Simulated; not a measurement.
## RbZnCl3 (model cell, started as cubic perovskite with Zn in the octahedra): phonons and vibrational spectra

How does RbZnCl3 (model cell, started as cubic perovskite with Zn in the octahedra) vibrate, and is this structure a minimum?

Program: an electronic-structure code. Level of theory: DFT PBEsol, scalar-relativistic, plane waves, PAW; PAW set soft_1. Results are calculated unless marked as measured.

The structure was built from a prototype and need not be the compound's stable phase.

**1. Set-up**

It takes space group Pm-3m (No. 221, cubic). Conventional cell: a = 4.998 Å, b = 4.998 Å, c = 4.998 Å, α = 90.00°, β = 90.00°, γ = 90.00°. Nearest to Rb lie 12 Cl at 3.53 Å. Nearest to Zn lie 6 Cl at 2.50 Å. Cl has 2 Zn at 2.50 Å and 4 Rb at 3.53 Å nearest. Farther neighbours and most contacts between anions are not listed.

**2. Relaxation**

The cell and atoms are relaxed, since residual forces and stress would shift the frequencies.

Input file input.yaml:

```yaml
crystal:
  lattice:
    - [4.998, 0.0, 0.0]
    - [0.0, 4.998, 0.0]
    - [0.0, 0.0, 4.998]
  atoms:
    - { symbol: Rb, position: [0.0, 0.0, 0.0] }
    - { symbol: Zn, position: [0.5, 0.5, 0.5] }
    - { symbol: Cl, position: [0.5, 0.5, 0.0] }
    - { symbol: Cl, position: [0.5, 0.0, 0.5] }
    - { symbol: Cl, position: [0.0, 0.5, 0.5] }
kpoints:
  mp_grid: { grid: [6, 6, 6] }
hamiltonian:
  xc: pbesol
  pseudopotentials: { kind: paw, paw: { folder: soft_1 }, xc_functional: pbe }
scf:
  occupations: { method: gaussian, width: 0.02 }
output:
  forces: true
  stress: true
  eigenvalues: true
relax:
  adjacent_minimum: "off"
  f_tol: 0.005
  max_steps: 80
  cell: { stress_tol: 0.05 }
```

The run is started by

```
> dft run input.yaml --threads 4 --pin off --max-ram 16384MiB --backend cpu --events-out ev --progress --plain --runs-dir out
```

Numbers of over 12 decimals in the logs are rounded to 6 here.

Output:

```text
Engine: dft, aarch64-unknown-linux-gnu
Pseudopotentials: kind: paw
Pseudopotential: Rb, paw, valence charge 9, recommended cutoff 420 eV (normal), soft_1/Rb.paw
Pseudopotential: Zn, paw, valence charge 12, recommended cutoff 420 eV (normal), soft_1/Zn.paw
Pseudopotential: Cl, paw, valence charge 7, recommended cutoff 420 eV (normal), soft_1/Cl.paw
Functional definition: PBEsol
  exchange = pbesol_x
  correlation = pbesol_c
Crystal: 5 atoms, lattice volume = 124.850 Å³
Basis set: ecut = 420 eV, 2469 PW (Γ), exchange–correlation on 72×72×72 points (8 copies of the dense FFT grid, shifted against one another)
Bands: 26, of which v1, the nominal top of the filled ones, is band 21 counted from 1 (20 counted from 0)
Symmetry: 48 space group operations
Space group: Pm-3m (ITA 221), of the structure as read, at distance tolerance 5.0e-5 Å
k-points: 20 of 216
Non-local potential: Rb, projectors of the file, l = 0: 3, l = 1: 2, l = 2: 2
Non-local potential: Zn, projectors of the file, l = 0: 2, l = 1: 2, l = 2: 3, l = 3: 1
Non-local potential: Cl, projectors of the file, l = 0: 2, l = 1: 2, l = 2: 1
PAW form: soft (Blöchl's): semilocal exchange-correlation on the pseudo side does not see the compensation charge
PAW frozen core: Rb, regenerated for the run's functional, and the local potential with it (the file was generated under x = pbe(κ = 0.804, μ = 0.219515), c = pbe(β = 0.066725))
PAW frozen core: Zn, regenerated for the run's functional, and the local potential with it (the file was generated under x = pbe(κ = 0.804, μ = 0.219515), c = pbe(β = 0.066725))
PAW frozen core: Cl, regenerated for the run's functional, and the local potential with it (the file was generated under x = pbe(κ = 0.804, μ = 0.219515), c = pbe(β = 0.066725))
PAW one-centre angular grid: Rb, 110 points (default); XC on 64 Gauss nodes
PAW one-centre angular grid: Zn, 590 points (default); XC on 64 Gauss nodes
PAW one-centre angular grid: Cl, 110 points (default); XC on 64 Gauss nodes
Initial density: superposition of atomic densities (chi_scale 0.1, normalization cell, long waves kept (reshape's long-wave potential 0.00 eV rms))
Initial wavefunctions: pseudopotential atomic-orbital guess
Functional: x = pbesol(κ = 0.804, μ = 0.123457), c = pbesol(β = 0.046)
SCF iter   1: F=—  HF=-9689.379420 eV  |F-HF|=—  |Δ(HF+E_count)|=         —  Δρ=6.04e-2  dr2=4.37e0  ethr=3.10e-3  ⟨swp⟩=8.2  Hψ=2847  notcnv=0
preconditioner: auto → Resta (q_TF=auto, 2.275 Å⁻¹)  ε∞=3.9  [insulator: Δε(μ)=1.017 eV  Ē_g=12.423 eV  σ=0.020 eV  W_gap=1.00  n_scr=26 (ndim 8)  ℏωp=21.0 eV  f_vac=0.001  D(μ)=0.00/eV (n_scr^D=0)  ε∞_Penn≈3.9]
SCF iter   2: F=—  HF=-9687.919966 eV  |F-HF|=—  |Δ(HF+E_count)|=    1.46e0  Δρ=1.47e-2  dr2=7.32e-1  ethr=3.10e-3  ⟨swp⟩=3.0  Hψ=1179  notcnv=0  defer=20
SCF iter   3: F=—  HF=-9687.588556 eV  |F-HF|=—  |Δ(HF+E_count)|=   3.31e-1  Δρ=1.11e-2  dr2=2.41e-1  ethr=1.74e-3  ⟨swp⟩=3.0  Hψ=1117  notcnv=0  defer=20
SCF iter   4: F=—  HF=-9687.490522 eV  |F-HF|=—  |Δ(HF+E_count)|=   9.80e-2  Δρ=5.40e-3  dr2=4.91e-2  ethr=5.74e-4  ⟨swp⟩=3.1  Hψ=1149  notcnv=0  defer=20
SCF iter   5: F=—  HF=-9687.475453 eV  |F-HF|=—  |Δ(HF+E_count)|=   1.51e-2  Δρ=1.19e-3  dr2=1.98e-3  ethr=1.17e-4  ⟨swp⟩=3.5  Hψ=965  notcnv=0  defer=20
SCF iter   6: F=—  HF=-9687.475537 eV  |F-HF|=—  |Δ(HF+E_count)|=   8.44e-5  Δρ=6.06e-4  dr2=2.78e-4  ethr=4.73e-6  ⟨swp⟩=2.1  Hψ=1074  notcnv=0  defer=20
SCF iter   7: F=—  HF=-9687.475696 eV  |F-HF|=—  |Δ(HF+E_count)|=   1.59e-4  Δρ=1.17e-4  dr2=8.44e-6  ethr=6.62e-7  ⟨swp⟩=2.1  Hψ=754  notcnv=0  defer=20
SCF iter   8: F=—  HF=-9687.475706 eV  |F-HF|=—  |Δ(HF+E_count)|=   1.07e-5  Δρ=4.21e-5  dr2=9.97e-7  ethr=2.01e-8  ⟨swp⟩=2.5  Hψ=912  notcnv=0  defer=20
SCF iter   9: F=-9687.475707 eV  HF=-9687.475707 eV  |F-HF|=6.94e-9  |Δ(HF+E_count)|=   8.30e-7  Δρ=2.77e-6  dr2=7.69e-9  ethr=2.38e-10  ⟨swp⟩=12.3  Hψ=3269  notcnv=0
SCF 1 converged in 9 iterations: F = -9687.475707 eV  dr2 = 7.69e-9
  greatest PAW one-centre occupation: 0.988 electrons in one spin orbital (limit 2), on the Zn atom at site 1 (counted from 0), in its partial waves of l = 2
relax step   1: F+E_penalty+E_count = -9687.47570723 eV  Δ(F+E_penalty+E_count) = +0.000e0 eV  max|allowed force component| = 8.783e-30 eV/Å  Δτ_max = 0.0000 Å  P = -2.173 GPa  Ω = 124.850 Å³  (9 SCF iters, dr2 threshold 1.00e-7 eV, accepted)
Crystal: 5 atoms, lattice volume = 120.117 Å³
Basis set: ecut = 420 eV, 2325 PW (Γ), exchange–correlation on 72×72×72 points (8 copies of the dense FFT grid, shifted against one another)
Initial density: handed on by an earlier stage of this run
Initial wavefunctions: those handed on with the density
iter 1 solved again at ethr=8.13e-6 eV; its pass at ethr=3.10e-3 eV (dr2=3.41e-3 eV) is discarded
SCF iter   1: F=—  HF=-9687.523643 eV  |F-HF|=—  |Δ(HF+E_count)|=         —  Δρ=1.41e-3  dr2=3.43e-3  ethr=8.13e-6  ⟨swp⟩=2.3  Hψ=3200  notcnv=0
preconditioner: auto → Resta (q_TF=auto, 2.290 Å⁻¹)  ε∞=4.0  [insulator: Δε(μ)=1.387 eV  Ē_g=12.427 eV  σ=0.020 eV  W_gap=1.00  n_scr=26 (ndim 8)  ℏωp=21.4 eV  f_vac=0.022  D(μ)=0.00/eV (n_scr^D=0)  ε∞_Penn≈4.0]
SCF iter   2: F=—  HF=-9687.522627 eV  |F-HF|=—  |Δ(HF+E_count)|=   1.02e-3  Δρ=6.29e-4  dr2=7.58e-4  ethr=8.13e-6  ⟨swp⟩=2.0  Hψ=861  notcnv=0
SCF iter   3: F=—  HF=-9687.522342 eV  |F-HF|=—  |Δ(HF+E_count)|=   2.86e-4  Δρ=3.78e-4  dr2=2.98e-4  ethr=1.80e-6  ⟨swp⟩=2.0  Hψ=748  notcnv=0
SCF iter   4: F=—  HF=-9687.522233 eV  |F-HF|=—  |Δ(HF+E_count)|=   1.09e-4  Δρ=1.94e-4  dr2=4.50e-5  ethr=7.10e-7  ⟨swp⟩=2.2  Hψ=774  notcnv=0
SCF iter   5: F=—  HF=-9687.522228 eV  |F-HF|=—  |Δ(HF+E_count)|=   5.52e-6  Δρ=2.97e-5  dr2=1.57e-6  ethr=1.07e-7  ⟨swp⟩=2.5  Hψ=927  notcnv=0
SCF iter   6: F=-9687.522228 eV  HF=-9687.522228 eV  |F-HF|=8.79e-8  |Δ(HF+E_count)|=   2.29e-7  Δρ=1.62e-5  dr2=1.37e-7  ethr=1.19e-9  ⟨swp⟩=7.8  Hψ=2640  notcnv=0
SCF 2 converged in 6 iterations: F = -9687.522228 eV  dr2 = 1.37e-7
relax step   2: F+E_penalty+E_count = -9687.52222794 eV  Δ(F+E_penalty+E_count) = -4.652e-2 eV  max|allowed force component| = 3.389e-29 eV/Å  Δτ_max = 0.0000 Å  P = -0.862 GPa  Ω = 120.117 Å³  energy of the carried Pulay correction = +9.248e-4 eV  (6 SCF iters, dr2 threshold 5.00e-7 eV, accepted)
Crystal: 5 atoms, lattice volume = 117.193 Å³
Basis set: ecut = 420 eV, 2301 PW (Γ), exchange–correlation on 72×72×72 points (8 copies of the dense FFT grid, shifted against one another)
iter 1 solved again at ethr=3.44e-6 eV; its pass at ethr=3.10e-3 eV (dr2=1.45e-3 eV) is discarded
SCF iter   1: F=—  HF=-9687.530407 eV  |F-HF|=—  |Δ(HF+E_count)|=         —  Δρ=8.93e-4  dr2=1.31e-3  ethr=3.44e-6  ⟨swp⟩=2.0  Hψ=3238  notcnv=0
preconditioner: auto → Resta (q_TF=auto, 2.299 Å⁻¹)  ε∞=4.0  [insulator: Δε(μ)=1.480 eV  Ē_g=12.512 eV  σ=0.020 eV  W_gap=1.00  n_scr=26 (ndim 8)  ℏωp=21.7 eV  f_vac=0.019  D(μ)=0.00/eV (n_scr^D=0)  ε∞_Penn≈4.0]
SCF iter   2: F=—  HF=-9687.530022 eV  |F-HF|=—  |Δ(HF+E_count)|=   3.85e-4  Δρ=3.96e-4  dr2=2.99e-4  ethr=3.11e-6  ⟨swp⟩=2.0  Hψ=680  notcnv=0
SCF iter   3: F=—  HF=-9687.529911 eV  |F-HF|=—  |Δ(HF+E_count)|=   1.11e-4  Δρ=2.39e-4  dr2=1.14e-4  ethr=7.12e-7  ⟨swp⟩=2.1  Hψ=714  notcnv=0
SCF iter   4: F=—  HF=-9687.529872 eV  |F-HF|=—  |Δ(HF+E_count)|=   3.91e-5  Δρ=1.25e-4  dr2=1.71e-5  ethr=2.72e-7  ⟨swp⟩=2.1  Hψ=795  notcnv=0
SCF iter   5: F=-9687.529870 eV  HF=-9687.529870 eV  |F-HF|=4.06e-8  |Δ(HF+E_count)|=   1.78e-6  Δρ=1.62e-5  dr2=4.11e-7  ethr=1.19e-9  ⟨swp⟩=6.5  Hψ=3072  notcnv=0
SCF 3 converged in 5 iterations: F = -9687.529870 eV  dr2 = 4.11e-7
relax step   3: F+E_penalty+E_count = -9687.52987022 eV  Δ(F+E_penalty+E_count) = -7.642e-3 eV  max|allowed force component| = 1.486e-29 eV/Å  Δτ_max = 0.0000 Å  P = +0.116 GPa  Ω = 117.193 Å³  energy of the carried Pulay correction = +1.527e-3 eV  (5 SCF iters, dr2 threshold 5.00e-7 eV, accepted)
[...]
relax step   4: F+E_penalty+E_count = -9687.52991482 eV  Δ(F+E_penalty+E_count) = -4.461e-5 eV  max|allowed force component| = 1.699e-29 eV/Å  Δτ_max = 0.0000 Å  P = -0.005 GPa  Ω = 117.531 Å³  energy of the carried Pulay correction = +1.456e-3 eV  (5 SCF iters, dr2 threshold 3.34e-8 eV, accepted)
Initial wavefunctions: pseudopotential atomic-orbital guess (no wavefunctions were taken with the density)
iter 1 solved again at ethr=2.61e-7 eV; its pass at ethr=3.10e-3 eV (dr2=1.09e-4 eV) is discarded
SCF iter   1: F=—  HF=-9687.528509 eV  |F-HF|=—  |Δ(HF+E_count)|=         —  Δρ=1.14e-4  dr2=5.20e-6  ethr=2.61e-7  ⟨swp⟩=3.8  Hψ=4474  notcnv=0
preconditioner: auto → Resta (q_TF=auto, 2.298 Å⁻¹)  ε∞=4.0  [insulator: Δε(μ)=1.486 eV  Ē_g=12.495 eV  σ=0.020 eV  W_gap=1.00  n_scr=26 (ndim 8)  ℏωp=21.7 eV  f_vac=0.020  D(μ)=0.00/eV (n_scr^D=0)  ε∞_Penn≈4.0]
SCF iter   2: F=—  HF=-9687.528494 eV  |F-HF|=—  |Δ(HF+E_count)|=   1.44e-5  Δρ=1.51e-4  dr2=1.20e-5  ethr=1.24e-8  ⟨swp⟩=2.0  Hψ=782  notcnv=0
SCF iter   3: F=—  HF=-9687.528492 eV  |F-HF|=—  |Δ(HF+E_count)|=   2.97e-6  Δρ=2.11e-5  dr2=1.70e-7  ethr=1.24e-8  ⟨swp⟩=2.0  Hψ=738  notcnv=0
SCF iter   4: F=—  HF=-9687.528495 eV  |F-HF|=—  |Δ(HF+E_count)|=   3.89e-6  Δρ=6.62e-6  dr2=1.11e-8  ethr=4.05e-10  ⟨swp⟩=2.1  Hψ=846  notcnv=0
SCF iter   5: F=—  HF=-9687.528495 eV  |F-HF|=—  |Δ(HF+E_count)|=   6.20e-8  Δρ=6.64e-7  dr2=1.77e-10  ethr=2.64e-11  ⟨swp⟩=2.0  Hψ=868  notcnv=0
SCF iter   6: F=-9687.528495 eV  HF=-9687.528495 eV  |F-HF|=3.64e-12  |Δ(HF+E_count)|=  1.38e-10  Δρ=9.06e-8  dr2=9.87e-12  ethr=1.00e-12  ⟨swp⟩=5.8  Hψ=2247  notcnv=0
SCF 5 converged in 6 iterations: F = -9687.528495 eV  dr2 = 9.87e-12
relax step   5: F+E_penalty+E_count = -9687.52849548 eV  Δ(F+E_penalty+E_count) = +1.419e-3 eV  max|allowed force component| = 1.375e-29 eV/Å  Δτ_max = 0.0000 Å  P = -0.008 GPa  Ω = 117.531 Å³  stress off target by 8.13e-3 GPa  SCF on the basis re-selected at this cell (its energy is not comparable with the rows above)  (6 SCF iters)
basis re-selected at this cell: Δ(F+E_penalty+E_count) = +1.419e-3 eV, ΔP = -0.003 GPa vs the last step (what re-selecting the basis moved, of the pressure what is left beyond the Pulay correction that the steps carried, after the strain that the cell walked since its last selection, with what the two solves' SCF thresholds leave and, on support functions, any second-order correction that the steps lacked; it is no m [...]
SCF converged after 6 iterations
Free energy (F): -9687.528495 eV
Harris-Foulkes:  -9687.528495 eV  (|F-HF|=3.64e-12)
Internal energy: -9687.528495 eV  (E = F + TS)
E sigma→0 (E₀):  -9687.528495 eV
Fermi energy:    4.254706 eV
--- Per-component energies (eV) ---
  E_band       = -110.726359
  E_kinetic    = 785.923964
  E_local      = -3498.510455  (includes V_loc(G=0)·N_el)
  E_nonlocal   = 1109.501129
  E_hartree    = 1247.316802
  E_xc         = -519.631515
  E_vxc        = -528.109734  (∫ρ·V_xc dr)
  E_paw        = -6360.855814  (= ΣΔE_a)
  E_vpaw       = -474.164785  (= ΣTr[D̂ρ^β])
  E_aug_tail   = 0.000089  (compensation charges beyond the density's cutoff)
  E_ewald      = -2452.429020
  E_core_change = 1.156324  (= ΣΔE_core)
  E_smearing   = -0.000000  (= −TS)
  E_closure    = -0.000000  (closes the sum)
  Σ components = -9687.528495   (vs F -9687.528495, Δ=0.00e0)
--- Forces (eV/Å), atoms counted from 1 ---
  atom   1  Rb     0.00000000    -0.00000000     0.00000000
  atom   2  Zn     0.00000000    -0.00000000     0.00000000
  atom   3  Cl    -0.00000000     0.00000000     0.00000000
  atom   4  Cl     0.00000000     0.00000000     0.00000000
  atom   5  Cl     0.00000000     0.00000000    -0.00000000
  max |Σ_I F_I| component: 1.54e-29 eV/Å
--- Stress (GPa, compression-positive) ---
       -0.008126       0.000000       0.000000
        0.000000      -0.008126       0.000000
        0.000000       0.000000      -0.008126
  P = ⅓ Tr σ = -0.0081 GPa (-0.081 kbar)
--- Band table (eV; the first three rows and the last of 20) ---
  k-point 0: bands = [... 17 lower, 2.6780, 3.0635, 3.0635, 3.0635, 4.9970, 9.2690, 10.1940, 10.1940, ... 1 higher]
  k-point 1: bands = [... 17 lower, 2.6304, 2.6749, 3.0002, 3.0002, 5.6644, 9.6736, 10.4577, 10.5384, ... 1 higher]
  k-point 2: bands = [... 17 lower, 2.5376, 2.5376, 2.8739, 2.8739, 7.0490, 10.6168, 11.1200, 11.3469, ... 1 higher]
  k-point 19: bands = [... 17 lower, 3.4726, 3.5121, 3.5121, 3.5121, 9.6772, 9.6772, 9.6772, 10.5868, ... 1 higher]
--- Relaxed structure (4 steps of the walk, 4 accepted, 1 SCFs on fresh bases) ---
  F+E_penalty+E_count = -9687.52849548 eV   max|allowed force component| = 1.375e-29 eV/Å   (the final SCF, on the basis selected at the relaxed cell)
  cell:  # Å, volume = 117.5310 Å³
    - [4.898362, 0, 0.0]
    - [0, 4.898362, 0]
    - [0.0, 0, 4.898362]
  atoms:
    - { symbol: Rb, position: [0, 0, 0] }
    - { symbol: Zn, position: [0.5, 0.5, 0.5] }
    - { symbol: Cl, position: [0.5, 0.5, 0] }
    - { symbol: Cl, position: [0.5, 0, 0.5] }
    - { symbol: Cl, position: [0, 0.5, 0.5] }
```

Wall time 5.2 s (4 threads of Arm Neoverse V2, shared host); peak memory 0.45 GiB; 19 s of CPU time.

The steps of the relaxation:

```csv
step,energy less that of the first step (eV),largest force component (eV/Å),pressure (GPa),volume (Å³)
1,0.0000,0.0000,-2.17,124.85
2,-0.0465,0.0000,-0.86,120.12
3,-0.0542,0.0000,0.12,117.19
4,-0.0542,0.0000,-0.01,117.53
5*,-0.0528,0.0000,-0.01,117.53
```

Relaxation steps marked * repeat the geometry before them on a plane-wave basis chosen anew for their cell, so energy and pressure can jump there.

The run keeps the 48 symmetry operations that it works with, so distortions that break them were not tested.

```csv
"conventional cell, symmetrised",before,after,change
a (Å),4.998,4.898,-2.0 %
b (Å),4.998,4.898,-2.0 %
c (Å),4.998,4.898,-2.0 %
volume (Å³/atom),24.97,23.51,-5.9 %
```

Final coordinates:

```xyz
5
Lattice="4.8984 0.0000 0.0000 0.0000 4.8984 0.0000 0.0000 0.0000 4.8984" Properties=species:S:1:pos:R:3 pbc="T T T"
Rb    0.0000    0.0000    0.0000
Zn    2.4492    2.4492    2.4492
Cl    2.4492    2.4492    0.0000
Cl    2.4492    0.0000    2.4492
Cl    0.0000    2.4492    2.4492
```

This step gave:

- pressure: -0.008126 GPa
- gap on the k-mesh: 1.485 eV
- volume per atom: 23.51 Å³
- direct gap on mesh: 1.934 eV

In this step the volume went from 24.97 to 23.51 Å³/atom.

**3. Relaxing to small forces for the phonons, k-mesh 6×6×6**

Phonons need a cell at rest on their own settings, so the relaxation is repeated with tight tolerances on forces and stress on the k mesh and occupations of the first response run.

input.yaml, the sections that differ from step 2:

```yaml
crystal:
  lattice:
    - [4.8983615262, 0.0, 0.0]
    - [0.0, 4.8983615262, 0.0]
    - [0.0, 0.0, 4.8983615262]
  atoms:
    - { symbol: Rb, position: [0.0, 0.0, 0.0] }
    - { symbol: Zn, position: [0.5, 0.5, 0.5] }
    - { symbol: Cl, position: [0.5, 0.5, 0.0] }
    - { symbol: Cl, position: [0.5, 0.0, 0.5] }
    - { symbol: Cl, position: [0.0, 0.5, 0.5] }
scf:
  occupations: { method: fixed }
relax:
  adjacent_minimum: "off"
  f_tol: 0.001
  max_steps: 60
  cell: { stress_tol: 0.01 }
# kpoints, hamiltonian, output: as in step 2
```

Output:

```text
[...]
Crystal: 5 atoms, lattice volume = 117.531 Å³
Basis set: ecut = 420 eV, 2301 PW (Γ), exchange–correlation on 72×72×72 points (8 copies of the dense FFT grid, shifted against one another)
Bands: 26, of which v1, the nominal top of the filled ones, is band 21 counted from 1 (20 counted from 0)
Symmetry: 48 space group operations
[...]
k-points: 20 of 216
[...]
--- Relaxed structure (1 steps of the walk, 1 accepted, 1 SCFs on fresh bases) ---
[...]
cell:  # Å, volume = 117.5310 Å³
    - [4.8983615262, 0.0, 0.0]
    - [0.0, 4.8983615262, 0.0]
    - [0.0, 0.0, 4.8983615262]
  atoms:
    - { symbol: Rb, position: [0.0, 0.0, 0.0] }
    - { symbol: Zn, position: [0.5, 0.5, 0.5] }
    - { symbol: Cl, position: [0.5, 0.5, 0.0] }
    - { symbol: Cl, position: [0.5, 0.0, 0.5] }
    - { symbol: Cl, position: [0.0, 0.5, 0.5] }
[key lines of the parts left out:]
SCF converged after 6 iterations
Free energy (F): -9687.528495 eV
Fermi energy:    3.512077 eV
P = ⅓ Tr σ = -0.0081 GPa (-0.081 kbar)
```

The job ended after 2.4 s (4 threads; peak memory 0.43 GiB; 8.7 s of CPU time).

Little changed from the start: no atom moved by 0.005 Å and no cell edge by 0.1 %.

This step gave:

* pressure: -0.008124 GPa

The forces vanish by symmetry and the pressure is -0.008 GPa, within the tolerances set. The cell now holds 23.51 Å³/atom.

**4. A first phonon run**

The phonons are first tried on the mesh that the gap suggested.

input.yaml: that of step 3 with these lines changed.

```diff
@@ -19,9 +19,6 @@
 output:
-  forces: true
-  stress: true
   eigenvalues: true
-relax:
-  adjacent_minimum: "off"
-  f_tol: 0.001
-  max_steps: 60
-  cell: { stress_tol: 0.01 }
+phonons:
+  method: dfpt
+  dielectric: true
+  rigid_motions: translations
```

Output:

```text
[...]
Crystal: 5 atoms, lattice volume = 117.531 Å³
Basis set: ecut = 420 eV, 2301 PW (Γ), exchange–correlation on 72×72×72 points (8 copies of the dense FFT grid, shifted against one another)
Bands: 26, of which v1, the nominal top of the filled ones, is band 21 counted from 1 (20 counted from 0)
Symmetry: 48 space group operations
k-points: 80 of 216 (irreducible under 2 space group operations, time reversal used)
[...]
optical modes at Γ + LO–TO along q̂ = [1.0000, 0.0000, 0.0000]:
      ω (cm⁻¹)  modes    IR ((D/Å)²/amu)
[...]
optical modes at Γ + LO–TO along q̂ = [0.0000, 1.0000, 0.0000]:
      ω (cm⁻¹)  modes    IR ((D/Å)²/amu)
[...]
optical modes at Γ + LO–TO along q̂ = [0.0000, 0.0000, 1.0000]:
      ω (cm⁻¹)  modes    IR ((D/Å)²/amu)
[...]
96.26      3             0.0000
        147.83      1             1.7671
        218.33      2             5.7879
        265.45      1             6.2742
[key lines of the parts left out:]
SCF converged after 11 iterations
Free energy (F): -9687.528495 eV
Fermi energy:    3.512078 eV
```

It took 49 s on 4 threads; peak memory 1.3 GiB; 2.9 min of CPU time.

Numbers from this step:

```
sum-rule residual before enforcement                    : 1.51e-4 eV/Å²
miss of the charge sum rule                             : 1.47e-4 e
estimated error of the dielectric tensor                : 0.008832
estimated error of the Born charges                     : 0.01277 e
point group                                             : m-3m
highest optical mode at the zone centre (no LO-TO term) : 218.3 cm⁻¹
lowest optical zone-centre mode                         : 54.05 cm⁻¹
mean high-frequency dielectric constant                 : 3.747
largest Born charge (third of the trace)                : 2.822 e
mean static dielectric constant                         : 23.67
top of the zone-centre spectrum with the field          : 265.4 cm⁻¹
```

The highest optical mode at Γ without the field comes at 218.3 cm⁻¹, but the log warns of the mesh: “the force constants stand on the 6×6×6 k-mesh, whose period is 13.61 times the interband length at k = (0.0000, 0.0000, 0.0000), direct gap 1.934 eV, under 14: take them and everything formed from them as unconverged”.

(Part 1 of 3 ends here.)

[Logs are printed without paths, hosts, clocks, repeated set-up lines and the standing remarks that a program may print on its own settings, such as how far it seeks lower states.]

[Hosts, paths, dates, database ids (printed as entryN), source tags and the programs' standing remarks are cut or masked in the printed files.]
